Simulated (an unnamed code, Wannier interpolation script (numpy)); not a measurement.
# 2H ReSe2 monolayer: anomalous Hall and Nernst conductivities from Wannier functions

Aim: the intrinsic anomalous Hall and Nernst conductivities of 2H ReSe2 monolayer, and how far they are converged.

Method: PBE with U = 0.75 eV on Re, plane waves, spinors with spin–orbit coupling; Wannier interpolation on the unnamed code's states.

Report form: the programs' logs are mostly left out.

## (1) The starting structure

The cell holds 3 atoms: 1 Re and 2 Se. Its edges and angles: a = 3.453 Å, b = 3.453 Å, c = 16.510 Å, α = 90.0°, β = 90.0°, γ = 120.0°. own sheet built from covalent radii, 13 A of vacuum; start for a relaxation. Vacuum lies along c.

 

## (2) Coarse relaxation

The built sheet is only a guess, so atoms and in-plane cell are relaxed first, cheaply: no spin–orbit coupling and a coarse mesh. The height of the cell is held.

input.yaml reads:

```yaml
crystal:
  lattice:
    - [3.45254, 0.0, 0.0]
    - [-1.72627, 2.989987, 0.0]
    - [0.0, 0.0, 16.51]
  atoms:
    - { symbol: Re, position: [0.0, 0.0, 0.5], spin: 2.0 }
    - { symbol: Se, position: [0.33333333, 0.66666667, 0.60629756] }
    - { symbol: Se, position: [0.33333333, 0.66666667, 0.39370244] }
magnetization:
  spin_polarized: true
kpoints:
  mp_grid: { grid: [6, 6, 1] }
scf:
  occupations: { method: fermi_dirac, width: 0.05 }
  max_iter: 100
  lower_state_search: "off"
hamiltonian:
  xc: pbe
  hubbard: { sites: [{ species: Re, l: d, u_eff: 0.75 }] }
  pseudopotentials: { kind: paw, paw: { folder: soft_1 } }
relax:
  adjacent_minimum: "off"
  f_tol: 0.05
  max_steps: 40
  cell: { fix: [c, alpha, beta] }
```

On the command line:

```
$ dft run input.yaml --threads 4 --pin off --max-ram 10240MiB --backend cpu --events-out ev --progress --plain --runs-dir out
```

The job ended after 14 s (4 threads of Arm Neoverse V1, shared host; peak memory 0.49 GiB).

The steps of the relaxation:

```
step  energy less that of the first step (eV)  largest force component (eV/Å)  pressure (GPa)  volume (Å³)
   1                                   0.0000                          2.0185           -4.99       170.43
   2                                  -0.4159                          0.4798            1.10       165.96
   3                                  -0.4291                          0.1633           -0.29       166.41
   4                                  -0.4309                          0.0056            0.04       166.41
   5                                  -0.4310                          0.0008            0.00       166.88
  6*                                  -0.4308                          0.0010            0.00       166.88
```

Relaxation steps marked * repeat the geometry before them on a plane-wave basis chosen anew for their cell, so energy and pressure can jump there.

Forces are held to the 12 operations that the run works with; a distortion that breaks them can't arise in this run.

```
cell as run  before  after  change
      a (Å)   3.453  3.416  -1.0 %
      b (Å)   3.453  3.416  -1.0 %
```

The atoms that moved most (Å, along periodic axes as changes of fractional coordinates times the final cell, across vacuum about the mean position):

```
atom     dx     dy      dz  length
 Se3  0.000  0.000   0.169   0.169
 Se2  0.000  0.000  -0.169   0.169
```

The relaxed structure:

```cif
data_structure
_symmetry_space_group_name_H-M 'P 1'
_symmetry_Int_Tables_number 1
_cell_length_a 3.4163
_cell_length_b 3.4163
_cell_length_c 16.5100
_cell_angle_alpha 90.000
_cell_angle_beta 90.000
_cell_angle_gamma 120.000
_cell_volume 166.88
loop_
_atom_site_label
_atom_site_type_symbol
_atom_site_fract_x
_atom_site_fract_y
_atom_site_fract_z
_atom_site_occupancy
Re1 Re 0.00000 0.00000 0.50000 1
Se2 Se 0.33333 0.66667 0.59608 1
Se3 Se 0.33333 0.66667 0.40392 1
```

## (3) Relaxation

A finer mesh and a tighter force limit carry the relaxation on; a new start also renews the basis for the changed cell.

input.yaml, the sections that differ from step 2:

```yaml
crystal:
  lattice:
    - [3.4163095999, 0.0, 0.0]
    - [-1.7081548, 2.9586109007, 0.0]
    - [0.0, 0.0, 16.51]
  atoms:
    - { symbol: Re, position: [0.0, 0.0, 0.5], spin: 2.0 }
    - { symbol: Se, position: [0.3333333333, 0.6666666667, 0.5960774782] }
    - { symbol: Se, position: [0.3333333333, 0.6666666667, 0.4039225218] }
kpoints:
  mp_grid: { grid: [8, 8, 1] }
relax:
  adjacent_minimum: "off"
  f_tol: 0.01
  max_steps: 60
  cell: { fix: [c, alpha, beta] }
# magnetization, scf, hamiltonian: as in step 2
```

It took 15 s on 4 threads; peak memory 0.51 GiB; 54 s of CPU time.

Step by step:

```
step  energy less that of the first step (eV)  largest force component (eV/Å)  pressure (GPa)  volume (Å³)
   1                                   0.0000                          0.0852           -0.06       166.88
   2                                  -0.0003                          0.0927            0.14       168.43
   3                                  -0.0010                          0.0044            0.01       167.95
  4*                                  -0.0011                          0.0044            0.01       167.95
```

Relaxation steps marked * repeat the geometry before them on a plane-wave basis chosen anew for their cell, so energy and pressure can jump there.

The run keeps the 12 symmetry operations that it works with, so distortions that break them were not tested.

```
cell as run  before  after  change
      a (Å)   3.416  3.427  +0.3 %
      b (Å)   3.416  3.427  +0.3 %
```

The atoms that moved most (Å, along periodic axes as changes of fractional coordinates times the final cell, across vacuum about the mean position):

```
atom     dx     dy      dz  length
 Se2  0.000  0.000  -0.012   0.012
 Se3  0.000  0.000   0.012   0.012
```

Final coordinates:

```xyz
3
Lattice="3.4273 0.0000 0.0000 -1.7136 2.9681 0.0000 0.0000 0.0000 16.5100" Properties=species:S:1:pos:R:3
Re    0.0000    0.0000    8.2550
Se    0.0000    1.9787    9.8297
Se    0.0000    1.9787    6.6803
```

The relaxations use PAW potentials, the runs below norm-conserving ones.

## (4) The state with spin–orbit coupling

Anomalous and spin Hall currents need spin–orbit coupling here, so the states are spinors from the start. The run fixes the density and the energy scale for the windows of the Wannier step. With the coupling on, the direction of the moments lowers the symmetry and decides which components may be finite. A path through the zone is solved too, as a test for the model.

Starting order: parallel moments, majority spin along (0.00, 0.00, 1.00).

input.yaml reads:

```yaml
crystal:
  lattice:
    - [3.4272573724, 0.0, 0.0]
    - [-1.7136286862, 2.9680919498, 0.0]
    - [0.0, 0.0, 16.51]
  atoms:
    - { symbol: Re, position: [0.0, 0.0, 0.5], spin: 2.0, spin_axis: [0.0, 0.0, 1.0] }
    - { symbol: Se, position: [0.3333333333, 0.6666666667, 0.5953789263] }
    - { symbol: Se, position: [0.3333333333, 0.6666666667, 0.4046210737] }
kpoints:
  mp_grid: { grid: [7, 7, 1] }
  band_path:
    path:
      - [0.0, 0.0, 0.0]
      - [0.5, 0.0, 0.0]
      - [0.3333333333, 0.3333333333, 0.0]
      - [0.0, 0.0, 0.0]
    npoints: 15
scf:
  occupations: { method: fermi_dirac, width: 0.05 }
  n_extra_bands: 11
  max_iter: 120
  lower_state_search: "off"
hamiltonian:
  xc: pbe
  pseudopotentials: { kind: nc_fr }
  hubbard: { sites: [{ species: Re, l: d, u_eff: 0.75 }] }
magnetization:
  noncollinear: true
  spin_orbit: true
basis:
  ecutwfc: 940.0
output:
  write_bands: true
  eigenvalues: true
checkpoint:
  write: ck
```

Elapsed: 2.4 min, on 4 threads; peak memory 3.4 GiB.

Numbers from this step:

```
Fermi energy  : 2.722 eV
magnetization : 0.2179 μB
```

Spin moment about the atom, smooth weight 0.5 Å wide by atom:

```
atom  x (μB)  y (μB)  z (μB)   size
 Re1   0.000   0.000   0.162  0.162
 Se2   0.000   0.000   0.004  0.004
 Se3   0.000   0.000   0.004  0.004
```

The largest moment ends at 0.16 μB, far under the largest typed one.

The cutoff lies under the one recommended for these potentials, to save time; total energies need not be converged at it.

## (5) Topological invariants

The run restarts from the converged density, follows the filled states over planes of the zone, and reads parities where the symmetry of the state allows it.

Edit input.yaml of step 4 so:

```diff
@@ -11,9 +11,2 @@
   mp_grid: { grid: [7, 7, 1] }
-  band_path:
-    path:
-      - [0.0, 0.0, 0.0]
-      - [0.5, 0.0, 0.0]
-      - [0.3333333333, 0.3333333333, 0.0]
-      - [0.0, 0.0, 0.0]
-    npoints: 15
 scf:
@@ -32,6 +25,5 @@
   ecutwfc: 940.0
+checkpoint:
+  read: ck
 output:
-  write_bands: true
-  eigenvalues: true
-checkpoint:
-  write: ck
+  topological_invariants: true
```

Run time: 3.2 min. Hardware: 4 threads; peak memory 3.4 GiB; 12 min of CPU time.

Planes of the zone:

```
normal   place                         result
    b3  centre  bands touch or are unresolved
```

The lowest 47 bands and the next ones touch, or come too close for this mesh to tell, so no index of the whole zone is read.

## (6) Wannier functions

The dense sums are done on a tight-binding model made from this coarse mesh. The frozen window covers the Fermi energy, where the model has to be best; the outer window reaches high to give the trial orbitals states to project on.

Trial orbitals: Re 6s, Re 5d, Se 4s and Se 4p (28 spinor functions). The windows are counted from the Fermi energy of the run before: outer to 10.0 eV above it, frozen to 2.4 eV.

Edit input.yaml of step 5 so:

```diff
@@ -27,3 +27,22 @@
   read: ck
+  post_process_only: true
 output:
-  topological_invariants: true
+  wannier:
+    kmesh: [5, 5, 1]
+    projections:
+      - { species: Re, l: s, shell: 6 }
+      - { species: Re, l: d, shell: 5 }
+      - { species: Se, l: s, shell: 4 }
+      - { species: Se, l: p, shell: 4 }
+    seedname: w
+    disentanglement:
+      window: [-13.37, 12.74]
+      frozen_window: [-13.37, 5.09]
+      conv_tol: 1.0e-07
+      mix: 1.0
+    minimise: true
+    stability_check: false
+    conv_tol: 1.0e-05
+    max_iter: 1500
+    write_tb: true
+    ahc: { kmesh: [15, 15, 1], sigma_tolerance_s_per_cm: 10.0 }
```

Run time: 1.8 min. Hardware: 4 threads; peak memory 2.2 GiB.

Numbers from this step:

| Property | Result |
| --- | --- |
| gauge-invariant spread | 39.09 Å² |
| total spread | 46.49 Å² |
| line searches of the spread | 789 |
| subspace iterations | 44 |

w.ahc.toml

```text
mesh = [15, 15, 1]
sigma_tolerance_s_per_cm = 10.0
# the errors of sigma are of its sum over the zone: they say nothing of the Wannier model that is summed
dis_n_iter = 44
dis_converged = true
minimise_n_iter = 789
minimise_converged = true
minimise_end = "settled"
b_vectors_match_mmn = true
fermi_source = "both-meshes"

[[fermi]]
fermi_ev = 2.7131
sigma_source = "wannier-interpolation"
sigma_s_per_cm = [0.0037, -0.0118, 220.2793]

[fermi.scan]
fermi_ev = 2.7131
bz_sum = "stratified"
sigma_s_per_cm = [0.0037, -0.0118, 220.2793]
sigma_error_s_per_cm = [0.0290, 0.0337, 6.6132]
stratified_sigma_s_per_cm = [0.0037, -0.0118, 220.2793]
stratified_standard_error_s_per_cm = [0.0290, 0.0337, 6.6132]
near_crossing_error_s_per_cm = 9.7200
filled_states_min_max = [18, 20]
cells_refined = 25

[fermi.scan.terms_ang2]
omega_bar = [0.0004, 0.0000, 0.0679]
d_a = [-0.0004, 0.0000, -0.1219]
d_d = [0.0000, 0.0000, -1.4658]
```

The run warns that some states missed the solver's threshold; the test on the path below shows whether that reached the model.

## (7) Berry-phase sums

Now the model is summed over the zone. Several meshes show the convergence; the finer ones use the symmetry of the state to skip equivalent points.

A script picks the subspace from the projections, lowers the spread by a short descent, and takes spin and orbital operators from the orthonormalised projections. Pairs of states closer than 0.02 eV are damped in the spin and orbital sums (the key broadening serves the optics alone). Meshes are rounded to multiples of the Wannier mesh, and the results are averaged over the point group, which imposes its zeros and equalities. The tops of the windows are set anew from the energies on the Wannier mesh. The cell holds 16.5 Å along the normal, vacuum included. Logs give S/cm of that cell; tables and results give the sheet's conductance, and components with a current or field along the normal have no meaning. The axis is that of the majority spin, which the programs print as a positive magnetization.

berry.in reads:

```
seed = w
model = projections
fermi_energy = 2.72184
temperature = 100
threads = 4
electrons = 19
moments = -0.000 0.000 0.162  -0.000 0.000 0.004  0.000 0.000 0.004
meshes = 55 55 1  120 120 1  175 175 1
reduce_mesh = true
outer_window = -13.37 12.53
frozen_window = -13.37 5.34
subspace_iterations = 15
spread_steps = 150
start = atomic
broadening = 0.1
plane = -0.5 -0.5 -0.0  1 0 0  0 1 0
plane_points = 61
node_window = 0.2
node_mesh = 14
tight_binding_limit = true
bands_file = bands.tsv
path = 0 0 0  0.5 -0 0  0.33333333 0.33333333 0  0 0 0
check_window = 1.5
```

On the command line:

```
$ python berry.py berry.in
```

The job ended after 13 s (4 threads; peak memory 0.15 GiB).

The model follows the run's bands within 1.5 eV of the Fermi energy to 19 meV r.m.s. and 108 meV at worst, inside the 50 and 400 meV that were set as limits.

Wannier model against the run's bands. The electronic bands at the labelled points (eV, zero at the Fermi level of the self-consistent run; # counts the bands kept):

```
          point    #10    #11    #12    #13    #14   #15   #16   #17
              Γ  -2.90  -1.67  -1.54   0.92   0.96  1.21  1.22  1.44
0.53 of the way  -2.71  -2.54  -2.41   0.19   0.30  0.56  0.70  1.09
              M  -2.78  -2.41  -2.30  -0.34  -0.12  0.28  0.48  2.07
0.53 of the way  -3.17  -2.25  -1.94  -0.46  -0.39  0.38  1.21  1.73
              K  -3.44  -2.04  -1.53  -1.07  -0.90  0.76  1.46  1.63
0.53 of the way  -2.42  -2.36  -2.33  -0.01   0.40  0.42  0.51  0.77
              Γ  -2.90  -1.67  -1.54   0.92   0.96  1.21  1.22  1.44
```

The same for DFT:

```
point    #10    #11    #12    #13    #14   #15   #16   #17
    Γ  -2.90  -1.67  -1.54   0.92   0.96  1.21  1.22  1.44
    M  -2.75  -2.40  -2.31  -0.35  -0.12  0.26  0.47  2.10
    K  -3.39  -2.01  -1.51  -1.05  -0.89  0.86  1.42  1.71
    Γ  -2.90  -1.67  -1.54   0.92   0.96  1.21  1.22  1.44
```

On the meshes from coarse to fine the Hall conductance at 100 K reads 1.175, 1.141 and 1.104 e²/h. The last step changes it by about 3 %, in the same direction as the step before and not much less, so it is still drifting.

On the meshes from coarse to fine the spin Hall component z:xy at 100 K reads -0.433, -0.415 and -0.415 (hbar/e) e²/h. The last step changes it by under 1 %, so at the Fermi energy the sum has settled for this model.

T = 100 K, mesh [175, 175, 1]. The anomalous Hall conductivity, xy by shift of the Fermi energy, zero at the neutral filling:

shift of the Fermi energy (eV), anomalous Hall conductivity, xy (e²/h) and a bar from the least value:
```
    -1.50      -0.18 ###########
    -1.40      -0.05 #############
    -1.30      -0.02 #############
    -1.20      -0.02 #############
    -1.10      -0.02 #############
    -1.00       0.04 ##############
    -0.90       0.09 ##############
    -0.80       0.07 ##############
    -0.65       0.04 ##############
    -0.55      -0.02 #############
    -0.45      -0.08 ############
    -0.35      -0.18 ###########
    -0.25      -0.21 ###########
    -0.15       0.05 ##############
    -0.05       1.09 #########################
     0.00       1.10 #########################
     0.05       0.53 ###################
     0.15      -1.19 
     0.25      -0.84 ####
     0.35      -0.13 ############
     0.45       0.48 ###################
     0.55       0.39 ##################
     0.65       0.04 ##############
     0.80      -0.79 ####
     0.90       0.34 #################
     1.00       0.25 ################
     1.10       0.25 ################
     1.20       0.05 ##############
     1.30      -0.20 ###########
     1.40       0.30 #################
     1.50       1.52 ##############################
```

[end of part 1 of 2]

[Logs and program files are shortened in this print: banners, set-up blocks, solver, clock and traceback lines can be left out without a mark of their own.]

[Logs are printed without paths, hosts, clocks, repeated set-up lines and the standing remarks that a program may print on its own settings, such as how far it seeks lower states.]

[Hosts, paths, dates, database ids (printed as entryN), source tags and the programs' standing remarks are cut or masked in the printed files.]

[Where a cell is said to come from a database of computed structures, the database is the Materials Project.]

[Lattice constants of own cells that a recipe calls measured were typed without a cited source.]
